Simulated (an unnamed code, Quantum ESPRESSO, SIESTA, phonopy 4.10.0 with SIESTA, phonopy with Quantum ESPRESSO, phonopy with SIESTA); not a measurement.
# CaSiS3 (Pm-3m): modes at Γ in several programs, part 2 of 2

Is this structure of CaSiS3 (Pm-3m) stable at the zone centre, and do the programs agree?

Quantum ESPRESSO 7.5; DFT PBEsol, plane waves, GBRV ultrasoft pseudopotentials (first level; the others are named where they enter).

So far. Step 5 (From forces to phonons, Quantum ESPRESSO PBEsol (own …): The lowest optical mode at Γ is imaginary, 128i cm⁻¹. Step 6 (Forces on displaced atoms, SIESTA PBEsol DZP): The largest force components lie between 0.071 and 0.26 eV/Å.

The structure was built from a prototype and need not be the compound's stable phase.

### Step 7. Force constants by phonopy, SIESTA PBEsol DZP

Level of this step: DFT PBEsol, numerical atomic orbitals (DZP), PseudoDojo norm-conserving pseudopotentials converted to PSML (phonopy 4.10.0 with SIESTA).

phonons.py

```python
import numpy as np
import phonopy

ph = phonopy.load('phonopy_disp.yaml', produce_fc=False, is_nac=False)
f = np.load('forces.npy')
ph.forces = f - f.mean(axis=1, keepdims=True)
ph.produce_force_constants()
ph.symmetrize_force_constants()
ph.run_qpoints([[0, 0, 0]])
print('THz', np.round(ph.qpoints.frequencies[0], 3))
ph.set_irreps([0, 0, 0], degeneracy_tolerance=0.05)
ph.show_irreps()
```

Run with:

```console
> python phonons.py
```

What it wrote:

```text
THz [-2.661 -2.661 -2.661 -0.     0.     0.     2.226  2.226  2.226  4.385
  4.385  4.385 11.454 11.454 11.454]

-------------------------------
  Irreducible representations
-------------------------------
q-point: [0. 0. 0.]
Point group: m-3m
Point group at q-point: m-3m

Original rotation matrices:

     1         2         3         4         5         6
 --------  --------  --------  --------  --------  --------
  1  0  0  -1  0  0   0 -1  0   0  1  0  -1  0  0   1  0  0
  0  1  0   0 -1  0   1  0  0  -1  0  0   0 -1  0   0  1  0
  0  0  1   0  0 -1   0  0  1   0  0 -1   0  0  1   0  0 -1

     7         8         9        10        11        12
 --------  --------  --------  --------  --------  --------
  0  1  0   0 -1  0   1  0  0  -1  0  0   0 -1  0   0  1  0
 -1  0  0   1  0  0   0 -1  0   0  1  0  -1  0  0   1  0  0
  0  0  1   0  0 -1   0  0 -1   0  0  1   0  0 -1   0  0  1

    13        14        15        16        17        18
 --------  --------  --------  --------  --------  --------
 -1  0  0   1  0  0   0  1  0   0 -1  0   0  0  1   0  0 -1
  0  1  0   0 -1  0   1  0  0  -1  0  0   1  0  0  -1  0  0
  0  0 -1   0  0  1   0  0 -1   0  0  1   0  1  0   0 -1  0

    19        20        21        22        23        24
 --------  --------  --------  --------  --------  --------
  0  0  1   0  0 -1   0  0  1   0  0 -1   0  0  1   0  0 -1
  0 -1  0   0  1  0  -1  0  0   1  0  0   0  1  0   0 -1  0
  1  0  0  -1  0  0   0 -1  0   0  1  0  -1  0  0   1  0  0

    25        26        27        28        29        30
 --------  --------  --------  --------  --------  --------
  0  0 -1   0  0  1   0  0 -1   0  0  1   0  0 -1   0  0  1
  1  0  0  -1  0  0   0 -1  0   0  1  0  -1  0  0   1  0  0
  0 -1  0   0  1  0  -1  0  0   1  0  0   0  1  0   0 -1  0

    31        32        33        34        35        36
 --------  --------  --------  --------  --------  --------
  0  0 -1   0  0  1   0  1  0   0 -1  0   1  0  0  -1  0  0
[...]
37        38        39        40        41        42
 --------  --------  --------  --------  --------  --------
[...]
43        44        45        46        47        48
 --------  --------  --------  --------  --------  --------
[...]
Transformation matrix:

 1.000  0.000  0.000
 0.000  1.000  0.000
 0.000  0.000  1.000

Rotation matrices after transformation matrix:

     E         i        C4        S4       C4^2       sgh
 --------  --------  --------  --------  --------  --------
[...]
C4        S4       C4^2       sgh       C2        sgd
 --------  --------  --------  --------  --------  --------
[...]
C4^2       sgh       C2        sgd       C3        S6
 --------  --------  --------  --------  --------  --------
[...]
C2        sgd       C3        S6        C4        S4
 --------  --------  --------  --------  --------  --------
[...]
C3        S6        C2        sgd       C3        S6
 --------  --------  --------  --------  --------  --------
[...]
C4        S4        C3        S6        C4        S4
 --------  --------  --------  --------  --------  --------
[...]
0  1  0   0 -1  0   0  0  1   0  0 -1   0  0  1   0  0 -1
  1  0  0  -1  0  0   1  0  0  -1  0  0   0 -1  0   0  1  0

    C3        S6        C2        sgd       C3        S6
 --------  --------  --------  --------  --------  --------
  0 -1  0   0  1  0  -1  0  0   1  0  0   0 -1  0   0  1  0
  0  0  1   0  0 -1   0  0  1   0  0 -1   0  0 -1   0  0  1
 -1  0  0   1  0  0   0  1  0   0 -1  0   1  0  0  -1  0  0

    C2        sgd       C3        S6        C4        S4
 --------  --------  --------  --------  --------  --------
 -1  0  0   1  0  0   0  1  0   0 -1  0   1  0  0  -1  0  0
  0  0 -1   0  0  1   0  0 -1   0  0  1   0  0 -1   0  0  1
  0 -1  0   0  1  0  -1  0  0   1  0  0   0  1  0   0 -1  0

Character table:

  1 (  -2.661): T1u
    ( 3,   0.0) ( 3, 180.0) ( 1,   0.0) ( 1, 180.0) ( 1, 180.0) ( 1,   0.0)
    ( 1,   0.0) ( 1, 180.0) ( 1, 180.0) ( 1,   0.0) ( 1, 180.0) ( 1,   0.0)
    ( 1, 180.0) ( 1,   0.0) ( 1, 180.0) ( 1,   0.0) ( 0,   0.0) ( 0,   0.0)
    ( 1, 180.0) ( 1,   0.0) ( 0,   0.0) ( 0,   0.0) ( 1,   0.0) ( 1, 180.0)
    ( 0,   0.0) ( 0,   0.0) ( 1, 180.0) ( 1,   0.0) ( 0,   0.0) ( 0,   0.0)
    ( 1,   0.0) ( 1, 180.0) ( 0,   0.0) ( 0,   0.0) ( 1,   0.0) ( 1, 180.0)
    ( 0,   0.0) ( 0,   0.0) ( 1, 180.0) ( 1,   0.0) ( 0,   0.0) ( 0,   0.0)
    ( 1, 180.0) ( 1,   0.0) ( 0,   0.0) ( 0,   0.0) ( 1,   0.0) ( 1, 180.0)

  4 (  -0.000): T1u
    ( 3,   0.0) ( 3, 180.0) ( 1,   0.0) ( 1, 180.0) ( 1, 180.0) ( 1,   0.0)
    ( 1,   0.0) ( 1, 180.0) ( 1, 180.0) ( 1,   0.0) ( 1, 180.0) ( 1,   0.0)
    ( 1, 180.0) ( 1,   0.0) ( 1, 180.0) ( 1,   0.0) ( 0,   0.0) ( 0,   0.0)
    ( 1, 180.0) ( 1,   0.0) ( 0,   0.0) ( 0,   0.0) ( 1,   0.0) ( 1, 180.0)
    ( 0,   0.0) ( 0,   0.0) ( 1, 180.0) ( 1,   0.0) ( 0,   0.0) ( 0,   0.0)
    ( 1,   0.0) ( 1, 180.0) ( 0,   0.0) ( 0,   0.0) ( 1,   0.0) ( 1, 180.0)
    ( 0,   0.0) ( 0,   0.0) ( 1, 180.0) ( 1,   0.0) ( 0,   0.0) ( 0,   0.0)
    ( 1, 180.0) ( 1,   0.0) ( 0,   0.0) ( 0,   0.0) ( 1,   0.0) ( 1, 180.0)

  7 (   2.226): T2u
[...]
10 (   4.385): T1u
[...]
13 (  11.454): T1u
    ( 3,   0.0) ( 3, 180.0) ( 1,   0.0) ( 1, 180.0) ( 1, 180.0) ( 1,   0.0)
    ( 1,   0.0) ( 1, 180.0) ( 1, 180.0) ( 1,   0.0) ( 1, 180.0) ( 1,   0.0)
    ( 1, 180.0) ( 1,   0.0) ( 1, 180.0) ( 1,   0.0) ( 0,   0.0) ( 0,   0.0)
    ( 1, 180.0) ( 1,   0.0) ( 0,   0.0) ( 0,   0.0) ( 1,   0.0) ( 1, 180.0)
    ( 0,   0.0) ( 0,   0.0) ( 1, 180.0) ( 1,   0.0) ( 0,   0.0) ( 0,   0.0)
    ( 1,   0.0) ( 1, 180.0) ( 0,   0.0) ( 0,   0.0) ( 1,   0.0) ( 1, 180.0)
    ( 0,   0.0) ( 0,   0.0) ( 1, 180.0) ( 1,   0.0) ( 0,   0.0) ( 0,   0.0)
    ( 1, 180.0) ( 1,   0.0) ( 0,   0.0) ( 0,   0.0) ( 1,   0.0) ( 1, 180.0)
```

Numbers from this step:

| Quantity | Value |
| --- | --- |
| highest optical zone-centre mode (no LO-TO term) | 382.1 cm⁻¹ |
| lowest optical zone-centre mode | -88.75 cm⁻¹ |

No LO-TO term; unit eigenvectors of the mass-weighted matrix. The modes at Γ (shares of kinetic energy by element, %) (negative means imaginary):

```csv
mode,frequency (cm⁻¹),symmetry,Ca %,Si %,S %
1,-88.8,T1u,1,59,40
2,-88.8,T1u,1,59,40
3,-88.8,T1u,1,59,40
4,0.0,T1u,24,17,59
5,0.0,T1u,24,17,59
6,0.0,T1u,24,17,59
7,74.3,T2u,0,0,100
8,74.3,T2u,0,0,100
9,74.3,T2u,0,0,100
10,146.3,T1u,75,2,23
11,146.3,T1u,75,2,23
12,146.3,T1u,75,2,23
13,382.1,T1u,0,21,79
14,382.1,T1u,0,21,79
15,382.1,T1u,0,21,79
```

Displacements in mode 2 (-88.8 cm⁻¹), the largest set to 1:
```
Ca1  0.00 -0.02 -0.08
Si2  0.00  0.27  1.00
S3   0.00 -0.14  0.25
S4   0.00  0.07 -0.51
S5   0.00 -0.14 -0.51
```

Displacements in mode 12 (146.3 cm⁻¹), the largest set to 1:
```
Ca1  0.06 -0.03  1.00
Si2 -0.01  0.01 -0.21
S3  -0.02  0.01 -0.34
S4  -0.02  0.01 -0.36
S5  -0.02  0.01 -0.36
```

The highest optical mode goes from 347 cm⁻¹ in the first level to 382 cm⁻¹ in the same cell.

### Step 8. The two compared: Quantum ESPRESSO PBEsol GBRV ultrasoft 40 (own cell) and SIESTA PBEsol DZP

Both runs label their modes, so like is set beside like.

Worked out from the results:

| Quantity | Value |
| --- | --- |
| root-mean-square difference | 94.16 cm⁻¹ |
| largest difference | 145.7 cm⁻¹ |

Optical modes, paired by symmetry label. Frequencies side by side, by row:

```csv
q (reciprocal lattice),mode,Quantum ESPRESSO PBEsol GBRV ultrasoft 40 (own cell) (cm⁻¹),SIESTA PBEsol DZP (cm⁻¹)
0 0 0,1,-127.5,-88.75
0 0 0,2,-127.5,-88.75
0 0 0,3,-127.5,-88.75
0 0 0,4,-71.4,74.26
0 0 0,5,-71.4,74.26
0 0 0,6,-71.4,74.26
0 0 0,10,39.05,146.3
0 0 0,11,39.05,146.3
0 0 0,12,39.05,146.3
0 0 0,13,346.7,382.1
0 0 0,14,346.7,382.1
0 0 0,15,346.7,382.1
```

The largest difference on the solved modes is 145.7 cm⁻¹, 42 % of the first level's highest frequency, on a mode that goes from 71i to 74 cm⁻¹.

### Step 9. The ladder

Results are set side by side.

Optical modes at the zone centre, no LO-TO term. Levels:

```csv
level,volume (Å³/atom),highest (cm⁻¹),median (cm⁻¹),lowest optical (cm⁻¹),imaginary modes
Quantum ESPRESSO PBEsol GBRV ultrasoft 40 (own cell),18.97,346.7,-16.2,-127.5,6
SIESTA PBEsol DZP,18.97,382.1,110.3,-88.8,3
```

The highest mode spans 346.7 to 382.1 cm⁻¹ over the rows.

### Step 10. What came out

```yaml
space_group_after_relaxation: Pm-3m
highest_and_lowest_optical_mode_quantum_espresso_pbesol_gbrv_ultrasoft_40_own_cell: 347 and -128 cm⁻¹
highest_and_lowest_optical_mode_siesta_pbesol_dzp: 382 and -89 cm⁻¹
highest_optical_zone_centre_mode_no_lo_to_term_first_level: 346.7 cm⁻¹
```

In words: With Quantum ESPRESSO PBEsol the optical modes of CaSiS3 at the zone centre run from 128i to 347 cm⁻¹, so the structure is a saddle point at this level. In the first level's cell, SIESTA PBEsol DZP misses Quantum ESPRESSO PBEsol GBRV ultrasoft 40 by 27 % of its highest frequency (root mean square). Imaginary modes count as negative numbers here; near zero a small change of the force constants moves a frequency far, so these shares overstate differences in soft modes and another measure could rank the levels otherwise. Every level has imaginary modes at the zone centre, so this structure is a saddle point. These are harmonic frequencies at zero temperature: anharmonic shifts and linewidths and thermal expansion are left out. The functional closes or nearly closes the gap here, so the crystal was run with smearing as for a metal, whatever it is in nature. The unnamed code's run uses PAW files made for PBE under another functional. The structure is a hypothetical one, built on a prototype. The electrons are smeared by 0.1 eV in the forces, which acts like an electron temperature; in a metal or semimetal, modes can move by several per cent with it and with the k mesh.

Wall times in the study that this comes from, which may hold more runs than are used here (PBEsol, CaSiS3, 5 atoms), all on 4 threads of Arm Neoverse V1, shared host:

| program | run | k-mesh | cutoff | basis | supercell | wall time |
| --- | --- | --- | --- | --- | --- | --- |
| unnamed code | SCF | 4×4×4 | 420 eV | – | – | 0.6 s |

[Host names and launcher messages were left out of these logs when they were recorded.]

[Logs are printed without paths, hosts, clocks, repeated set-up lines and the standing remarks that a program may print on its own settings, such as how far it seeks lower states.]

[Hosts, paths, dates, database ids (printed as entryN), source tags and the programs' standing remarks are cut or masked in the printed files.]
